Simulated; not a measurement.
# The Bi2Te2S quintuple layer monolayer under a gate

How does the Bi2Te2S quintuple layer monolayer take up charge from its gate?

Calculated with an electronic-structure code; plane-wave DFT, PBE-D3(BJ), built-in PAW.

### Step 1. The starting structure

The cell holds 5 atoms: 2 Te, 2 Bi and 1 S. Its edges and angles: a = 4.250 Å, b = 4.250 Å, c = 45.400 Å, α = 90.0°, β = 90.0°, γ = 120.0°. Vacuum lies along c.

### Step 2. Relaxation

The starting cell is a guess, so the in-plane lattice and the atoms are relaxed first, with the slab cut off from its images along the normal.

input.yaml

```yaml
crystal:
  lattice:
    - [4.25, 0.0, 0.0]
    - [-2.125, 3.6806079661, 0.0]
    - [0.0, 0.0, 45.4000000022]
  atoms:
    - { symbol: Te, position: [0.3333333333, 0.6666666667, 0.4207048458] }
    - { symbol: Bi, position: [0.6666666667, 0.3333333333, 0.4570484581] }
    - { symbol: S, position: [0.0, 0.0, 0.5] }
    - { symbol: Bi, position: [0.3333333333, 0.6666666667, 0.5429515419] }
    - { symbol: Te, position: [0.6666666667, 0.3333333333, 0.5792951542] }
  periodic: [true, true, false]
kpoints:
  mp_grid: { grid: [12, 12, 1] }
hamiltonian:
  xc: pbe
  dispersion: d3bj
scf:
  occupations: { method: fermi_dirac, width: 0.05 }
  convergence: { dr2_threshold: 1.0e-09 }
relax:
  f_tol: 0.004
  max_steps: 90
  cell: {}
output:
  write_potential: true
  write_density: true
  volumetric_format: npy
```

Run with:

```sh
$ dft run input.yaml --threads 4 --pin off --max-ram 16384MiB --backend cpu --events-out ev --progress --plain --runs-dir out
```

Numbers of over 12 decimals in the logs are rounded to 6 here.

The log of the run:

```text
Warning: relax.cell: scf.convergence.dr2_threshold = 1e-9 eV is looser than the 1.69010275792e-10 eV advised for a relaxation that steers and ends on the stress (1e-10 eV for each atom of the cell: 5, times the square of relax.cell.stress_2d_tol = 0.05 N/m over 17.2 Å (the atoms' height at the walk's start and 5 Å past either face), 2.907e-2 GPa, over a crystal's default 0.05). What an SCF threshold leaves in a stress goes as its square root, and in the free energy as the threshold itself, and one threshold admits the most on a small cell: [figures from the program's tests cut] Set scf.convergence.dr2_threshold to 1.69010275792e-10 eV or tighter. [rest of the remark cut]
Engine: dft, aarch64-unknown-linux-gnu
Pseudopotentials: kind: paw
Pseudopotential: Te, paw, valence charge 16, recommended cutoff 420 eV (normal), Te.paw
Pseudopotential: Bi, paw, valence charge 15, recommended cutoff 420 eV (normal), Bi.paw
Pseudopotential: S, paw, valence charge 6, recommended cutoff 420 eV (normal), S.paw
Functional definition: PBE
  parameter kappa = 0.804
  parameter beta = 0.066725
  exchange = pbe_x(kappa = kappa, mu = beta*pi^2/3)
  correlation = pbe_c(beta = beta)
Crystal: 5 atoms, lattice volume = 710.173 Å³
Basis set: ecut = 420 eV, 13825 PW (Γ), exchange–correlation on 60×60×640 points (8 copies of the dense FFT grid, shifted against one another)
Bands: 41, of which v1, the nominal top of the filled ones, is band 34 counted from 1 (33 counted from 0)
Symmetry: 12 space group operations
Space group: P-3m1 (ITA 164), of the structure as read, at distance tolerance 8.9e-5 Å
k-points: 19 of 144
Non-local potential: Te, projectors of the file, l = 0: 2, l = 1: 2, l = 2: 2, l = 3: 2
Non-local potential: Bi, projectors of the file, l = 0: 2, l = 1: 2, l = 2: 2, l = 3: 2
Non-local potential: S, projectors of the file, l = 0: 2, l = 1: 2, l = 2: 2
PAW form: soft (Blöchl's): semilocal exchange-correlation on the pseudo side does not see the compensation charge
PAW one-centre angular grid: Te, 590 points (default); XC on 64 Gauss nodes
PAW one-centre angular grid: Bi, 590 points (default); XC on 64 Gauss nodes
PAW one-centre angular grid: S, 110 points (default); XC on 64 Gauss nodes
Initial density: superposition of atomic densities (neutral atoms: chi_scale 0, normalization atom), corrected by the library's trained network
Initial wavefunctions: pseudopotential atomic-orbital guess
Functional: x = pbe(κ = 0.804, μ = 0.219515), c = pbe(β = 0.066725)
SCF iter   1: F=—  HF=-39657.889430 eV  |F-HF|=—  |Δ(HF+E_count)|=         —  Δρ=7.26e-4  dr2=3.40e-2  ethr=1.77e-3  ⟨swp⟩=18.7  Hψ=5354  notcnv=0
preconditioner: auto → Resta (q_TF=auto, 1.845 Å⁻¹)  ε∞=1.8  [insulator: Δε(μ)=0.935 eV  Ē_g=8.277 eV  σ=0.050 eV  W_gap=1.00  n_scr=92 (ndim 8)  ℏωp=7.4 eV  f_vac=0.751  D(μ)=0.00/eV (n_scr^D=0)  ε∞_Penn≈1.8  vacuum switching on, ρ_ref=5.0e-3 e/Å³]
SCF iter   2: F=—  HF=-39657.897270 eV  |F-HF|=—  |Δ(HF+E_count)|=   7.84e-3  Δρ=1.10e-3  dr2=8.50e-2  ethr=5.00e-5  ⟨swp⟩=4.1  Hψ=2091  notcnv=0  defer=21
SCF iter   3: F=—  HF=-39657.888712 eV  |F-HF|=—  |Δ(HF+E_count)|=   8.56e-3  Δρ=3.03e-4  dr2=2.15e-3  ethr=5.00e-5  ⟨swp⟩=2.9  Hψ=1057  notcnv=0  defer=21
SCF iter   4: F=—  HF=-39657.889077 eV  |F-HF|=—  |Δ(HF+E_count)|=   3.64e-4  Δρ=1.40e-4  dr2=1.42e-4  ethr=3.16e-6  ⟨swp⟩=3.7  Hψ=1479  notcnv=0  defer=21
SCF iter   5: F=—  HF=-39657.889431 eV  |F-HF|=—  |Δ(HF+E_count)|=   3.55e-4  Δρ=5.51e-5  dr2=1.97e-5  ethr=2.09e-7  ⟨swp⟩=3.3  Hψ=1461  notcnv=0  defer=21
SCF iter   6: F=—  HF=-39657.889505 eV  |F-HF|=—  |Δ(HF+E_count)|=   7.40e-5  Δρ=1.89e-5  dr2=4.76e-6  ethr=2.90e-8  ⟨swp⟩=3.5  Hψ=1570  notcnv=0  defer=21
SCF iter   7: F=—  HF=-39657.889283 eV  |F-HF|=—  |Δ(HF+E_count)|=   2.22e-4  Δρ=4.35e-6  dr2=1.55e-7  ethr=6.99e-9  ⟨swp⟩=3.2  Hψ=1606  notcnv=0  defer=21
SCF iter   8: F=—  HF=-39657.889284 eV  |F-HF|=—  |Δ(HF+E_count)|=   1.46e-7  Δρ=1.47e-6  dr2=2.00e-8  ethr=2.28e-10  ⟨swp⟩=3.2  Hψ=1713  notcnv=0  defer=21
SCF iter   9: F=—  HF=-39657.889284 eV  |F-HF|=—  |Δ(HF+E_count)|=   3.34e-8  Δρ=4.95e-7  dr2=2.74e-9  ethr=2.94e-11  ⟨swp⟩=3.5  Hψ=1613  notcnv=0  defer=21
SCF iter  10: F=-39657.889284 eV  HF=-39657.889284 eV  |F-HF|=3.42e-10  |Δ(HF+E_count)|=   2.49e-9  Δρ=9.35e-8  dr2=5.52e-11  ethr=1.47e-12  ⟨swp⟩=11.5  Hψ=5731  notcnv=0
SCF 1 converged in 10 iterations: F = -39657.889284 eV  dr2 = 5.52e-11
  greatest PAW one-centre occupation: 0.998 electrons in one spin orbital (limit 2), on the Te atom at site 4 (counted from 0), in its partial waves of l = 2
relax step   1: F+E_penalty+E_count = -39657.88928354 eV  Δ(F+E_penalty+E_count) = +0.000e0 eV  max|allowed force component| = 1.722e0 eV/Å  Δτ_max = 0.0000 Å  P = +0.435 N/m  Ω = 710.173 Å³  fix = [c, alpha, beta]  reactions: c +0.000 N/m  (10 SCF iters, accepted)
Crystal: 5 atoms, lattice volume = 707.611 Å³
Basis set: ecut = 420 eV, 13777 PW (Γ), exchange–correlation on 60×60×640 points (8 copies of the dense FFT grid, shifted against one another)
Initial density: handed on by an earlier stage of this run
Initial wavefunctions: those handed on with the density
iter 1 solved again at ethr=1.74e-3 eV; its pass at ethr=3.10e-3 eV (dr2=1.19e0 eV) is discarded
SCF iter   1: F=—  HF=-39658.250208 eV  |F-HF|=—  |Δ(HF+E_count)|=         —  Δρ=3.83e-3  dr2=1.19e0  ethr=1.74e-3  ⟨swp⟩=1.7  Hψ=4599  notcnv=0
preconditioner: auto → Resta (q_TF=auto, 1.846 Å⁻¹)  ε∞=1.8  [insulator: Δε(μ)=1.143 eV  Ē_g=8.129 eV  σ=0.050 eV  W_gap=1.00  n_scr=92 (ndim 8)  ℏωp=7.4 eV  f_vac=0.749  D(μ)=0.00/eV (n_scr^D=0)  ε∞_Penn≈1.8  vacuum switching on, ρ_ref=4.8e-3 e/Å³]
SCF iter   2: F=—  HF=-39658.575871 eV  |F-HF|=—  |Δ(HF+E_count)|=   3.26e-1  Δρ=8.62e-3  dr2=5.44e0  ethr=1.74e-3  ⟨swp⟩=6.2  Hψ=2034  notcnv=0  defer=5  recentre
SCF iter   3: F=—  HF=-39658.128479 eV  |F-HF|=—  |Δ(HF+E_count)|=   4.47e-1  Δρ=1.86e-3  dr2=1.44e-1  ethr=1.74e-3  ⟨swp⟩=4.1  Hψ=1421  notcnv=0  defer=18
SCF iter   4: F=—  HF=-39658.108872 eV  |F-HF|=—  |Δ(HF+E_count)|=   1.96e-2  Δρ=6.90e-4  dr2=5.05e-3  ethr=2.11e-4  ⟨swp⟩=3.4  Hψ=1281  notcnv=0  defer=18
SCF iter   5: F=—  HF=-39658.108685 eV  |F-HF|=—  |Δ(HF+E_count)|=   1.87e-4  Δρ=2.29e-4  dr2=4.22e-4  ethr=7.43e-6  ⟨swp⟩=3.2  Hψ=1274  notcnv=0  defer=18
SCF iter   6: F=—  HF=-39658.108796 eV  |F-HF|=—  |Δ(HF+E_count)|=   1.11e-4  Δρ=4.98e-5  dr2=2.53e-5  ethr=6.20e-7  ⟨swp⟩=3.2  Hψ=1692  notcnv=0  defer=18
SCF iter   7: F=—  HF=-39658.108827 eV  |F-HF|=—  |Δ(HF+E_count)|=   3.04e-5  Δρ=1.24e-5  dr2=1.34e-6  ethr=3.72e-8  ⟨swp⟩=3.1  Hψ=1664  notcnv=0  defer=18
[...]
SCF iter   4: F=—  HF=-39658.199761 eV  |F-HF|=—  |Δ(HF+E_count)|=   1.73e-3  Δρ=5.11e-4  dr2=1.04e-3  ethr=3.25e-5  ⟨swp⟩=1.8  Hψ=1046  notcnv=0  defer=3
SCF iter   5: F=—  HF=-39658.199859 eV  |F-HF|=—  |Δ(HF+E_count)|=   9.72e-5  Δρ=6.79e-5  dr2=2.73e-5  ethr=1.52e-6  ⟨swp⟩=3.1  Hψ=1367  notcnv=0  defer=4
SCF iter   6: F=—  HF=-39658.199880 eV  |F-HF|=—  |Δ(HF+E_count)|=   2.12e-5  Δρ=1.90e-5  dr2=1.76e-6  ethr=4.01e-8  ⟨swp⟩=3.6  Hψ=1729  notcnv=0  defer=4
SCF iter   7: F=—  HF=-39658.199662 eV  |F-HF|=—  |Δ(HF+E_count)|=   2.18e-4  Δρ=3.86e-6  dr2=1.19e-7  ethr=2.59e-9  ⟨swp⟩=3.2  Hψ=1708  notcnv=0  defer=4
SCF iter   8: F=—  HF=-39658.199662 eV  |F-HF|=—  |Δ(HF+E_count)|=   5.18e-8  Δρ=1.37e-6  dr2=1.27e-8  ethr=1.76e-10  ⟨swp⟩=2.7  Hψ=1556  notcnv=0  defer=4
SCF iter   9: F=—  HF=-39658.199662 eV  |F-HF|=—  |Δ(HF+E_count)|=   1.93e-8  Δρ=4.23e-7  dr2=1.23e-9  ethr=1.87e-11  ⟨swp⟩=3.9  Hψ=1718  notcnv=0  defer=4
SCF iter  10: F=-39658.199662 eV  HF=-39658.199662 eV  |F-HF|=2.18e-11  |Δ(HF+E_count)|=   3.94e-9  Δρ=8.66e-8  dr2=4.00e-11  ethr=1.47e-12  ⟨swp⟩=11.3  Hψ=5628  notcnv=0
SCF 3 converged in 10 iterations: F = -39658.199662 eV  dr2 = 4.00e-11
relax step   3: F+E_penalty+E_count = -39658.19966203 eV  Δ(F+E_penalty+E_count) = -9.106e-2 eV  max|allowed force component| = 6.636e-2 eV/Å  Δτ_max = 0.1790 Å  P = -0.413 N/m  Ω = 713.288 Å³  energy of the carried Pulay correction = -1.122e-4 eV  fix = [c, alpha, beta]  reactions: c -0.000 N/m  (10 SCF iters, accepted)
[...]
relax step   4: F+E_penalty+E_count = -39658.20491068 eV  Δ(F+E_penalty+E_count) = -5.249e-3 eV  max|allowed force component| = 1.655e-2 eV/Å  Δτ_max = 0.0399 Å  P = -0.253 N/m  Ω = 706.733 Å³  energy of the carried Pulay correction = +1.245e-4 eV  fix = [c, alpha, beta]  reactions: c -0.000 N/m  (9 SCF iters, accepted)
[...]
relax step   5: F+E_penalty+E_count = -39658.20569329 eV  Δ(F+E_penalty+E_count) = -7.826e-4 eV  max|allowed force component| = 5.601e-3 eV/Å  Δτ_max = 0.0085 Å  P = -0.051 N/m  Ω = 703.268 Å³  energy of the carried Pulay correction = +2.505e-4 eV  fix = [c, alpha, beta]  reactions: c -0.000 N/m  (7 SCF iters, accepted)
[...]
relax step   6: F+E_penalty+E_count = -39658.20573718 eV  Δ(F+E_penalty+E_count) = -4.389e-5 eV  max|allowed force component| = 4.134e-4 eV/Å  Δτ_max = 0.0009 Å  P = -0.005 N/m  Ω = 702.761 Å³  energy of the carried Pulay correction = +2.690e-4 eV  fix = [c, alpha, beta]  reactions: c -0.000 N/m  (6 SCF iters, accepted)
Initial wavefunctions: pseudopotential atomic-orbital guess (no wavefunctions were taken with the density)
iter 1 solved again at ethr=1.99e-6 eV; its pass at ethr=3.10e-3 eV (dr2=1.36e-3 eV) is discarded
SCF iter   1: F=—  HF=-39658.205689 eV  |F-HF|=—  |Δ(HF+E_count)|=         —  Δρ=5.80e-6  dr2=5.18e-8  ethr=1.99e-6  ⟨swp⟩=5.6  Hψ=8075  notcnv=0
eigensolver tolerance schedule: the retry pair's looser diagonalisation over-reported the residual by 26180.38 of it (diagonalisation noise at an unbounded share of the residual, at the tolerance the schedule requests for it); recorded, not acted on — ethr = c·dr2/N_el stays at c = 1.0e-1
preconditioner: auto → Resta (q_TF=auto, 1.849 Å⁻¹)  ε∞=1.8  [insulator: Δε(μ)=0.989 eV  Ē_g=8.339 eV  σ=0.050 eV  W_gap=1.00  n_scr=80 (ndim 8)  ℏωp=7.4 eV  f_vac=0.756  D(μ)=0.00/eV (n_scr^D=0)  ε∞_Penn≈1.8  vacuum switching on, ρ_ref=5.0e-3 e/Å³]
SCF iter   2: F=—  HF=-39658.205467 eV  |F-HF|=—  |Δ(HF+E_count)|=   2.22e-4  Δρ=2.91e-6  dr2=2.15e-8  ethr=7.62e-11  ⟨swp⟩=6.2  Hψ=3315  notcnv=0
SCF iter   3: F=—  HF=-39658.205467 eV  |F-HF|=—  |Δ(HF+E_count)|=   8.81e-9  Δρ=1.20e-6  dr2=7.59e-9  ethr=3.16e-11  ⟨swp⟩=3.4  Hψ=1444  notcnv=0
SCF iter   4: F=—  HF=-39658.205467 eV  |F-HF|=—  |Δ(HF+E_count)|=   3.83e-9  Δρ=6.13e-7  dr2=2.00e-8  ethr=1.12e-11  ⟨swp⟩=3.1  Hψ=1512  notcnv=0  recentre
SCF iter   5: F=—  HF=-39658.205467 eV  |F-HF|=—  |Δ(HF+E_count)|=   1.78e-9  Δρ=3.14e-7  dr2=1.78e-9  ethr=1.12e-11  ⟨swp⟩=2.3  Hψ=977  notcnv=0
SCF iter   6: F=-39658.205467 eV  HF=-39658.205467 eV  |F-HF|=8.73e-11  |Δ(HF+E_count)|=  2.18e-11  Δρ=7.47e-8  dr2=1.64e-11  ethr=1.47e-12  ⟨swp⟩=17.5  Hψ=6142  notcnv=0
SCF 7 converged in 6 iterations: F = -39658.205467 eV  dr2 = 1.64e-11
relax step   7: F+E_penalty+E_count = -39658.20546674 eV  Δ(F+E_penalty+E_count) = +2.704e-4 eV  max|allowed force component| = 4.303e-4 eV/Å  Δτ_max = 0.0000 Å  P = -0.005 N/m  Ω = 702.761 Å³  fix = [c, alpha, beta]  reactions: c -0.000 N/m  stress off target by 4.64e-3 N/m on what of the cell is left free  SCF on the basis re-selected at this cell (its energy is not comparable with the rows above)  (6 SCF iters)
basis re-selected at this cell: Δ(F+E_penalty+E_count) = +2.704e-4 eV, ΔP = +0.000 N/m vs the last step (what re-selecting the basis moved, of the pressure what is left beyond the Pulay correction that the steps carried, after the strain that the cell walked since its last selection, with what the two solves' SCF thresholds leave and, on support functions, any second-order correction that the steps lacked; it is no m [...]
SCF converged after 6 iterations
Free energy (F): -39658.205467 eV
Harris-Foulkes:  -39658.205467 eV  (|F-HF|=8.73e-11)
Internal energy: -39658.205464 eV  (E = F + TS)
E sigma→0 (E₀):  -39658.205465 eV
Entropy (-TS):   -0.000003 eV (-0.001 meV/atom)
Fermi energy:    -4.841375 eV
--- Per-component energies (eV) ---
  E_band       = -1677.167746
  E_kinetic    = 1069.268528
  E_local      = -227741.135076  (includes V_loc(G=0)·N_el)
  E_nonlocal   = 531.484764
  E_hartree    = 113192.155785
  E_xc         = -649.048029
  E_vxc        = -584.683062  (∫ρ·V_xc dr)
  E_paw        = -31250.330402  (= ΣΔE_a)
  E_vpaw       = -1336.413072  (= ΣTr[D̂ρ^β])
  E_aug_tail   = -0.001252  (compensation charges beyond the density's cutoff)
  E_ewald      = 105191.109514
  E_disp       = -1.709296  (pairwise vdW)
  E_smearing   = -0.000003  (= −TS)
  E_closure    = -0.000000  (closes the sum)
  Σ components = -39658.205467   (vs F -39658.205467, Δ=0.00e0)
--- Forces (eV/Å), atoms counted from 1 ---
  atom   1  Te    -0.00000000     0.00000000     0.00037003
  atom   2  Bi     0.00000000     0.00000000     0.00043031
  atom   3  S      0.00000000     0.00000000     0.00000000
  atom   4  Bi     0.00000000    -0.00000000    -0.00043031
  atom   5  Te    -0.00000000    -0.00000000    -0.00037003
  max |Σ_I F_I| component: 1.16e-18 eV/Å
--- 2D stress c σ (N/m, compression-positive) ---
       -0.004642      -0.000000      -0.000000
       -0.000000      -0.004642      -0.000000
       -0.000000      -0.000000      -0.000000
  P = ½ c Tr σ = -0.0046 N/m
--- Band table (eV; the first three rows and the last of 19) ---
  k-point 0: bands = [... 30 lower, -5.9277, -5.8078, -5.6521, -5.6521, -4.4077, -3.5540, -3.5540, -2.7891, ... 3 higher]
  k-point 1: bands = [... 30 lower, -6.1008, -6.0118, -5.7034, -5.3966, -4.0008, -3.5248, -3.4309, -2.6506, ... 3 higher]
  k-point 2: bands = [... 30 lower, -6.2646, -5.8349, -5.7949, -5.6637, -3.7915, -3.1542, -2.9638, -2.4978, ... 3 higher]
  k-point 18: bands = [... 30 lower, -7.5550, -6.7906, -5.8972, -5.8972, -3.4076, -2.2459, -2.2459, -1.6816, ... 3 higher]
  the weakly bound empty levels are not read free of the cell's end (no_gap_told)
--- Relaxed structure (6 steps of the walk, 6 accepted, 1 SCFs on fresh bases) ---
  F+E_penalty+E_count = -39658.20546674 eV   max|allowed force component| = 4.303e-4 eV/Å   (the final SCF, on the basis selected at the relaxed cell)
  cell:  # Å, volume = 702.7608 Å³
    - [4.227762, 0, 0]
    - [-2.113881, 3.661349, 0]
    - [0, 0, 45.4000000022]
  atoms:
    - { symbol: Te, position: [0.333333, 0.666667, 0.422214] }
    - { symbol: Bi, position: [0.666667, 0.333333, 0.461823] }
    - { symbol: S, position: [0, 0, 0.500000] }
    - { symbol: Bi, position: [0.333333, 0.666667, 0.538177] }
    - { symbol: Te, position: [0.666667, 0.333333, 0.577786] }
```

Run time: 59 s. Hardware: 4 threads of Arm Neoverse V2, shared host; peak memory 1.5 GiB.

Step by step:

```csv
step,energy less that of the first step (eV),largest force component (eV/Å),volume (Å³)
1,0.0000,1.7222,710.17
2,-0.2193,0.7676,707.61
3,-0.3104,0.0664,713.29
4,-0.3156,0.0165,706.73
5,-0.3164,0.0056,703.27
6,-0.3165,0.0004,702.76
7*,-0.3162,0.0004,702.76
```

Relaxation steps marked * repeat the geometry before them on a plane-wave basis chosen anew for their cell, so energy and pressure can jump there.

The run keeps the 12 symmetry operations that it works with, so distortions that break them were not tested.

```csv
cell as run,before,after,change
a (Å),4.250,4.228,-0.5 %
b (Å),4.250,4.228,-0.5 %
```

The atoms that moved most (Å, along periodic axes as changes of fractional coordinates times the final cell, across vacuum about the mean position):

```csv
atom,dx,dy,dz,length
Bi4,0.000,0.000,-0.217,0.217
Bi2,0.000,0.000,0.217,0.217
Te5,0.000,0.000,-0.069,0.069
Te1,0.000,0.000,0.069,0.069
```

The relaxed structure:

```xyz
5
Lattice="4.2278 0.0000 0.0000 -2.1139 3.6613 0.0000 0.0000 0.0000 45.4000" Properties=species:S:1:pos:R:3
Te    0.0000    2.4409   19.1685
Bi    2.1139    1.2204   20.9668
S     0.0000    0.0000   22.7000
Bi    0.0000    2.4409   24.4332
Te    2.1139    1.2204   26.2315
```

The lattice constant a goes from 4.250 to 4.228 Å.

(Part 1 of 4 ends here.)

[Logs are printed without paths, hosts, clocks, repeated set-up lines and the standing remarks that a program may print on its own settings, such as how far it seeks lower states.]

[Hosts, paths, dates, database ids (printed as entryN), source tags and the programs' standing remarks are cut or masked in the printed files.]

[Maps of the electrostatic potential energy from the program leave out the sawtooth potential of an applied field or a dipole correction, so their vacuum need not be flat; planar profiles and work functions include it.]
